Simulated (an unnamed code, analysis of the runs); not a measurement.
# Scatterers in a linear Cu chain, part 3 of 6

Aim: how strongly do single defects scatter electrons in this chain?

unnamed code; DFT PBEsol, plane waves, PAW; relaxation of a chain's period (the session's first sound run).

So far. Step 3 (The perfect wire): At the computed energy nearest the Fermi level there are 1 channel a spin, and the thermal average gives 1.11 G₀. Step 4 (Relaxation of the scattering region, 15 atoms, spin …): The largest force component on a free atom ends at 0.012 eV/Å, under the limit of 0.03. The first H ends nearest to Cu at 1.57 Å.

## 5. The open system, 15 atoms, spin none

This step: DFT PBEsol, plane waves, PAW; transmission of a junction in a chain (unnamed code).

The cell is now read as a scatterer between two semi-infinite leads, named by two sites one period apart. The scattering states in its self-consistent potential are matched to the leads' states at each energy. One point across is taken, as for a wire in vacuum.

The input, input.yaml:

```yaml
crystal:
  lattice:
    - [7.5, 0.0, 0.0]
    - [0.0, 7.5, 0.0]
    - [0.0, 0.0, 30.8105989747]
  atoms:
    - { symbol: Cu, position: [0.5, 0.5, 0.0] }
    - { symbol: Cu, position: [0.5, 0.5, 0.073198584] }
    - { symbol: Cu, position: [0.5, 0.5, 0.146397169] }
    - { symbol: Cu, position: [0.5, 0.5, 0.219595753] }
    - { symbol: Cu, position: [0.5, 0.5, 0.2911065768] }
    - { symbol: Cu, position: [0.5, 0.5, 0.3633145656] }
    - { symbol: Cu, position: [0.5, 0.5, 0.4349763824] }
    - { symbol: Cu, position: [0.5, 0.5, 0.5650923241] }
    - { symbol: Cu, position: [0.5, 0.5, 0.6367330402] }
    - { symbol: Cu, position: [0.5, 0.5, 0.7088988139] }
    - { symbol: Cu, position: [0.5, 0.5, 0.780404247] }
    - { symbol: Cu, position: [0.5, 0.5, 0.853602831] }
    - { symbol: Cu, position: [0.5, 0.5, 0.926801416] }
    - { symbol: H, position: [0.5, 0.5, 0.4860165679] }
    - { symbol: H, position: [0.5, 0.5, 0.5140748394] }
kpoints:
  mp_grid: { grid: [1, 1, 4] }
scf:
  occupations: { method: fermi_dirac, width: 0.05 }
hamiltonian:
  xc: pbesol
output:
  transmission:
    e_range: [-2, 2]
    de: 0.035
    kmesh: [1, 1]
    reduced_basis: true
    leads: [[12, 0]]
  dos: { projected: true, e_range: [-4, 3] }
  write_potential: true
  write_density: true
  volumetric_format: npy
  elf: true
```

Started as:

```
$ dft run input.yaml --threads 4 --pin off --max-ram 8192MiB --backend cpu --events-out ev --progress --plain --runs-dir out
```

Numbers of over 12 decimals in the logs are rounded to 6 here.

Log:

```text
[...]
Crystal: 15 atoms, lattice volume = 1733.096 Å³
Basis set: ecut = 420 eV, 33935 PW (Γ)
Bands: 150, of which v1, the nominal top of the filled ones, is band 125 counted from 1 (124 counted from 0)
Symmetry: 8 space group operations
[...]
k-points: 3 of 4 (time reversal used)
[...]
SCF iter   1: F=—  HF=-85653.862315 eV  |F-HF|=—  |Δ(HF+E_count)|=         —  Δρ=4.82e-3  dr2=3.90e-1  ethr=1.77e-3  ⟨swp⟩=7.3  Hψ=1918  notcnv=0  defer=10
[...]
SCF iter  17: F=-85653.834725 eV  HF=-85653.834725 eV  |F-HF|=1.65e-8  |Δ(HF+E_count)|=   3.54e-8  Δρ=1.18e-6  dr2=1.78e-8  ethr=4.02e-11  ⟨swp⟩=10.7  Hψ=1568  notcnv=0
SCF 1 converged in 17 iterations: F = -85653.834725 eV  dr2 = 1.78e-8
[...]
transmission: 39 of 234 steps passed
transmission: 78 of 234 steps passed
[...]
transmission: 234 of 234 steps passed
WARN: The output density's exchange-correlation potential varies sharply where the density is thin. Do not read a vacuum level from v_tot or v_xc, or from such a field of the output density. On a cell that repeats whose density bears no net charge and no dipole along the vacuum's axis use v_es (v_loc + v_h of the components); under efield.dipole_correction with no amplitude use v_es + v_field, which holds any externa [...]
SCF converged after 17 iterations
Free energy (F): -85653.834725 eV
[...]
Internal energy: -85653.667753 eV  (E = F + TS)
E sigma→0 (E₀):  -85653.751239 eV
Entropy (-TS):   -0.166972 eV (-11.131 meV/atom)
Fermi energy:    -3.300448 eV
[...]
--- Band table (eV) ---
  k-point 0: bands = [... 121 lower, -3.4520, -3.3948, -3.3948, -3.3198, -3.1534, -2.1125, -1.9424, -0.3828, ... 21 higher]
  k-point 1: bands = [... 121 lower, -3.4530, -3.4239, -3.3962, -3.3962, -3.0011, -2.3856, -1.6343, -0.8016, ... 21 higher]
  k-point 2: bands = [... 121 lower, -3.4798, -3.4484, -3.3976, -3.3976, -2.8199, -2.6134, -1.2812, -1.1721, ... 21 higher]
--- Transmission ---
  basis      : 497 plane waves across, 39 finite elements along
  points     : 1, standing for a mesh of 1 x 1
[...]
crystal 0  : Cu1, at the sites [12, 0], period 2.2553 Å, over 15.79 Å; its Hamiltonian steps by up to 29.0 meV: too much for a lead, lay more layers or, if its atoms are ordered, name the step of that order
[...]
filled         : 22.9 meV over the level at which it is neutral
    channels       : 1.000000e0 a spin
[...]
junction   : crystal 0 to crystal 0, 0.43 to 28.98 Å
    transmission   : 6.623090e-1 a spin
    error estimate : 4.272137e-5 a spin from the reduction of the transverse basis, at the most 4.784485e-4 at -0.215000 eV
    conductance    : 9.1916e13 S/m² at 300 K (9.3310e13 on every other energy)
    error estimate : 1.5 % from the energy spacing and 0.0 % from band edges of the leads and from resonances (wavevectors taken as independent; lower de), 0.0 % from the reduction of the transverse basis, 1.6 % from the steps of its leads' Hamiltonians or their offsets (lay more layers), 0.6 % from the distance to neutral
    resistance     : 5.0546e-3 Ω µm² beyond half of each lead's own
```

It took 55 s on 4 threads of Arm Neoverse V2, shared host; peak memory 3 GiB; 3.4 min of CPU time.

Numbers from this step:

- energy at zero smearing: -85653.7512 eV
- transmission at the energy nearest the Fermi level, one spin: 0.6623
- step of the lead's Hamiltonian: 29 meV
- conductance of the junction: 0.6673 G₀

The transmission, one spin by energy, zero at the Fermi level:

```tsv
energy (eV)	transmission, one spin
-2.00	0.943
-1.90	0.933
-1.79	0.948
-1.69	0.974
-1.61	1.01
-1.58	1.01
-1.48	0.940
-1.37	0.889
-1.23	0.688
-1.12	0.566
-1.02	0.488
-0.92	0.576
-0.81	0.731
-0.70	0.859
-0.60	0.872
-0.49	0.845
-0.39	0.820
-0.28	0.815
-0.18	0.882
-0.07	0.677
-0.01	0.662
0.07	0.667
0.17	0.681
0.28	0.696
0.38	0.712
0.48	0.729
0.59	0.748
0.69	0.769
0.80	0.791
0.91	0.813
1.01	0.834
1.11	0.854
1.22	0.871
1.36	0.892
1.47	0.905
1.57	0.917
1.68	0.927
1.78	0.937
1.89	0.945
1.99	0.953
```

Open channels of the lead, one spin against energy, zero at the Fermi level:

```tsv
energy (eV)	open channels of the lead, one spin
-2.000	1
-1.790	3
-1.615	3
-1.405	3
-1.195	3
-0.985	4
-0.810	6
-0.600	6
-0.390	4
-0.215	4
-0.005	1
0.205	1
0.415	1
0.590	1
0.800	1
1.010	1
1.185	1
1.395	1
1.605	1
1.815	1
```

Projected DOS an atom over height of the atomic layer and energy from the Fermi level. Layers: Cu Cu Cu Cu Cu Cu Cu H H Cu Cu Cu Cu Cu Cu (hydrogen named only where alone); broadened by a Gaussian of 0.15 eV, since few k-points sample the long cell.

Ten even steps from '0' (0.0 states/eV) to '9' (11.0 states/eV), each cell a mean:
```
000000000000000
000000000000000
000000000000000
000000000000000
000000000000000
011110000001111
323333100133332
545457100175454
879769300396797
787875900957878
343452800825434
122121300312122
222222400422222
222222200222222
000111000011100
000000000000000
000000000000000
000000000000000
000000000000000
000000000000000
000000000000000
000000000000000
```
Columns: height of the atomic layer (Å) from 0 to 28.6 (not evenly spaced); rows upwards: energy from the Fermi level (eV) from -3.98 to 1.47.

Valence density in the ca plane at fractional y = 0.500, with atoms of Cu and H within 0.2 Å of it. It is the smooth field of the valence electrons, not physical close to the nuclei.

Ten steps, logarithmic in the rise over the least value, from '0' (0 e/Å³) to '9' (53 e/Å³), each cell a mean:
```
00000000000000000000000000000000000000000000
00000000000000000000000000000000000000000000
00000000000000000000000000000000000000000000
00000000000000000000000000000000000000000000
00000000000000000000000000000000000000000000
00000000000000000000000000000000000000000000
00000000000000000000000000000000000000000000
12210012210012210011210000000012100012100012
36631136631136641125641111111256411256521146
69951159962149962148972122221489721379731379
58841148851147852137862122221378621368621268
24320023420013421013421000000134310134310124
00000000000000100000100000000001000001000001
00000000000000000000000000000000000000000000
00000000000000000000000000000000000000000000
00000000000000000000000000000000000000000000
00000000000000000000000000000000000000000000
00000000000000000000000000000000000000000000
00000000000000000000000000000000000000000000
00000000000000000000000000000000000000000000
```
Columns run along c (16.0 Å, from fractional 0.20 to 0.72 of the cell), rows up along a (7.5 Å). Atoms in or near the plane, at fractional coordinates: Cu at (0.22, 0.50), Cu at (0.29, 0.50), Cu at (0.36, 0.50), Cu at (0.43, 0.50), Cu at (0.57, 0.50), Cu at (0.64, 0.50), Cu at (0.71, 0.50), H at (0.49, 0.50), H at (0.51, 0.50).

Electrostatic potential energy in the ca plane at fractional y = 0.500, with atoms of Cu and H within 0.2 Å of it. With pseudopotentials it is smooth inside the atoms' cores, unlike the true potential.

Ten even steps from '0' (-55 eV) to '9' (2 eV), each cell a mean:
```
99999999999999999999999999999999999999999999
99999999999999999999999999999999999999999999
99999999999999999999999999999999999999999999
99999999999999999999999999999999999999999999
99999999999999999999999999999999999999999999
99999999999999999999999999999999999999999999
99999999999999999999999999999999999999999999
86689986689986679987678999999876789876789876
31148841148851137851027878778520278620268720
10017710016720006730005613227300057400047500
20027720027730016840016746557400058500058610
63468864368874358974358999998743589853589853
98899998899998899998889999999988899988899988
99999999999999999999999999999999999999999999
99999999999999999999999999999999999999999999
99999999999999999999999999999999999999999999
99999999999999999999999999999999999999999999
99999999999999999999999999999999999999999999
99999999999999999999999999999999999999999999
99999999999999999999999999999999999999999999
```
Columns run along c (16.0 Å, from fractional 0.20 to 0.72 of the cell; values clipped at the 3rd and 97th percentile), rows up along a (7.5 Å). Atoms in or near the plane, at fractional coordinates: Cu at (0.22, 0.50), Cu at (0.29, 0.50), Cu at (0.36, 0.50), Cu at (0.43, 0.50), Cu at (0.57, 0.50), Cu at (0.64, 0.50), Cu at (0.71, 0.50), H at (0.49, 0.50), H at (0.51, 0.50).

ELF in the ca plane at fractional y = 0.500, with atoms of Cu and H within 0.2 Å of it. It is the smooth field of the valence electrons, not physical close to the nuclei.

Ten even steps from '0' (0.00) to '9' (0.99), each cell a mean:
```
00000000000000000000000000000000000000000000
00000000000000000000000000000000000000000000
00000000000000000000000000000000000000000000
00000000000000011111100000000001111110000000
11111111111111111111110000000111111111111111
11122222111111122222111000000111222221111111
11122221112211122321111112211111223221122211
11112211112211212221211356652112122212112112
23322223321123422223421599983234212224212124
38731137731127842126842699994268511258521248
26521125621125632124632699994246312246421236
12212212212212222212221478873122212222212122
11112211112211112221111234431111122211122211
11122222112211122222111100001111222221122211
11111111111111122222111000000111222211111111
01111111100001111111110000000011111111100011
00000000000000000000000000000000000000000000
00000000000000000000000000000000000000000000
00000000000000000000000000000000000000000000
00000000000000000000000000000000000000000000
```
Columns run along c (16.0 Å, from fractional 0.20 to 0.72 of the cell), rows up along a (7.5 Å). Atoms in or near the plane, at fractional coordinates: Cu at (0.22, 0.50), Cu at (0.29, 0.50), Cu at (0.36, 0.50), Cu at (0.43, 0.50), Cu at (0.57, 0.50), Cu at (0.64, 0.50), Cu at (0.71, 0.50), H at (0.49, 0.50), H at (0.51, 0.50).

By hand: the program gives 9.1916 × 10^13 S/m² over the cell's cross-section of 56.25 Å² = 5.625 × 10^-19 m², so one cell conducts 5.170 × 10^-5 S. Divided by G0 = 2e²/h = 7.748 × 10^-5 S this is 0.667 G0, a resistance of 19.3 kΩ.

The conductance is 0.667 G₀, with 1 channel a spin open in the lead. The lead's Hamiltonian steps by 29.0 meV, which the program calls too much for a lead.

## 6. Conductance and thermopower from T(E), 15 atoms

This step: Landauer integrals over the computed T(E), interpolated linearly between its energies (analysis of the runs above).

Conductance and thermopower are moments of T(E) over the thermal window; sliding the window along E stands for a gate that leaves T(E) rigid.

Numbers from this step:

| Property | Result |
| --- | --- |
| conductance at 300 K, interpolated from T(E) | 0.6680 G₀ |
| thermopower at 300 K | 1.766 μV/K |
| Lorenz number over L0 | 1.034 |

T(E) held rigid; rough near sharp steps of T(E). The conductance at 300 K by shift of the leads' level:

shift of the leads' level (eV), conductance at 300 K (G₀) and a bar from the least value:
```
    -1.65      0.989 ##############################
    -1.55      0.985 ##############################
    -1.45      0.929 ###########################
    -1.40      0.902 #########################
    -1.30      0.809 ####################
    -1.20      0.470 #
    -1.10      0.448 
    -1.05      0.482 ##
    -0.95      0.548 ######
    -0.85      0.669 ############
    -0.75      0.807 ####################
    -0.65      0.867 #######################
    -0.60      0.868 #######################
    -0.50      0.847 ######################
    -0.40      0.824 #####################
    -0.30      0.820 #####################
    -0.20      0.845 ######################
    -0.15      0.810 ####################
    -0.05      0.684 #############
     0.05      0.668 ############
     0.15      0.678 #############
     0.20      0.685 #############
     0.30      0.700 ##############
     0.40      0.715 ###############
     0.50      0.732 ################
     0.60      0.751 #################
     0.65      0.760 #################
     0.75      0.781 ##################
     0.85      0.801 ####################
     0.95      0.822 #####################
     1.05      0.841 ######################
     1.10      0.851 ######################
     1.20      0.868 #######################
     1.30      0.883 ########################
     1.40      0.897 #########################
     1.45      0.903 #########################
     1.55      0.915 ##########################
     1.65      0.925 ##########################
```

T(E) held rigid; rough near sharp steps of T(E). Thermopower at 300 K against shift of the leads' level:

shift of the leads' level (eV), thermopower at 300 K (μV/K) and a bar from the least value:
```
     -1.6        0.3 ######
     -1.4        5.0 ########
     -1.2       54.5 ##############################
     -1.0       -9.8 ##
     -0.8      -13.6 
     -0.6        0.7 ######
     -0.4        1.5 #######
     -0.2        1.7 #######
      0.0        1.8 #######
      0.2       -1.5 #####
      0.4       -1.7 #####
      0.6       -1.9 #####
      0.8       -1.9 #####
      1.0       -1.7 #####
      1.2       -1.4 #####
      1.4       -1.1 ######
      1.6       -0.8 ######
```

The two levels move by half the bias each and T(E) is held rigid. Current from the zero-bias T(E) against bias:

```tsv
bias (V)	current from the zero-bias T(E) (μA)
0.000	0
0.100	5.20
0.200	10.5
0.300	16.1
0.400	22.0
0.500	27.9
0.600	33.8
0.700	39.7
0.800	45.7
0.900	51.7
1.000	57.7
1.100	63.9
1.200	70.1
1.300	76.4
1.400	82.7
1.500	88.9
1.600	95.0
1.700	101
1.800	106
1.900	112
2.000	117
```

By hand, Mott's formula: S = −(π²k²T/3e) d ln T/dE, and π²k²T/3e = 7.33 μV/K × eV at 300 K. The computed T is 0.677 at -0.075 eV and 0.667 at +0.065 eV, so d ln T/dE ≈ -0.0992 per eV and S ≈ 0.727 μV/K, against 1.77 from the integrals.

The thermopower is 1.77 μV/K. The Lorenz ratio is 1.03, where the Wiedemann-Franz law gives 1. Moving the level by up to 0.1 eV either way gives -1.2 to 13 μV/K.

[end of part 3 of 6]

[Logs are printed without paths, hosts, clocks, repeated set-up lines and the standing remarks that a program may print on its own settings, such as how far it seeks lower states.]

[Hosts, paths, dates, database ids (printed as entryN), source tags and the programs' standing remarks are cut or masked in the printed files.]
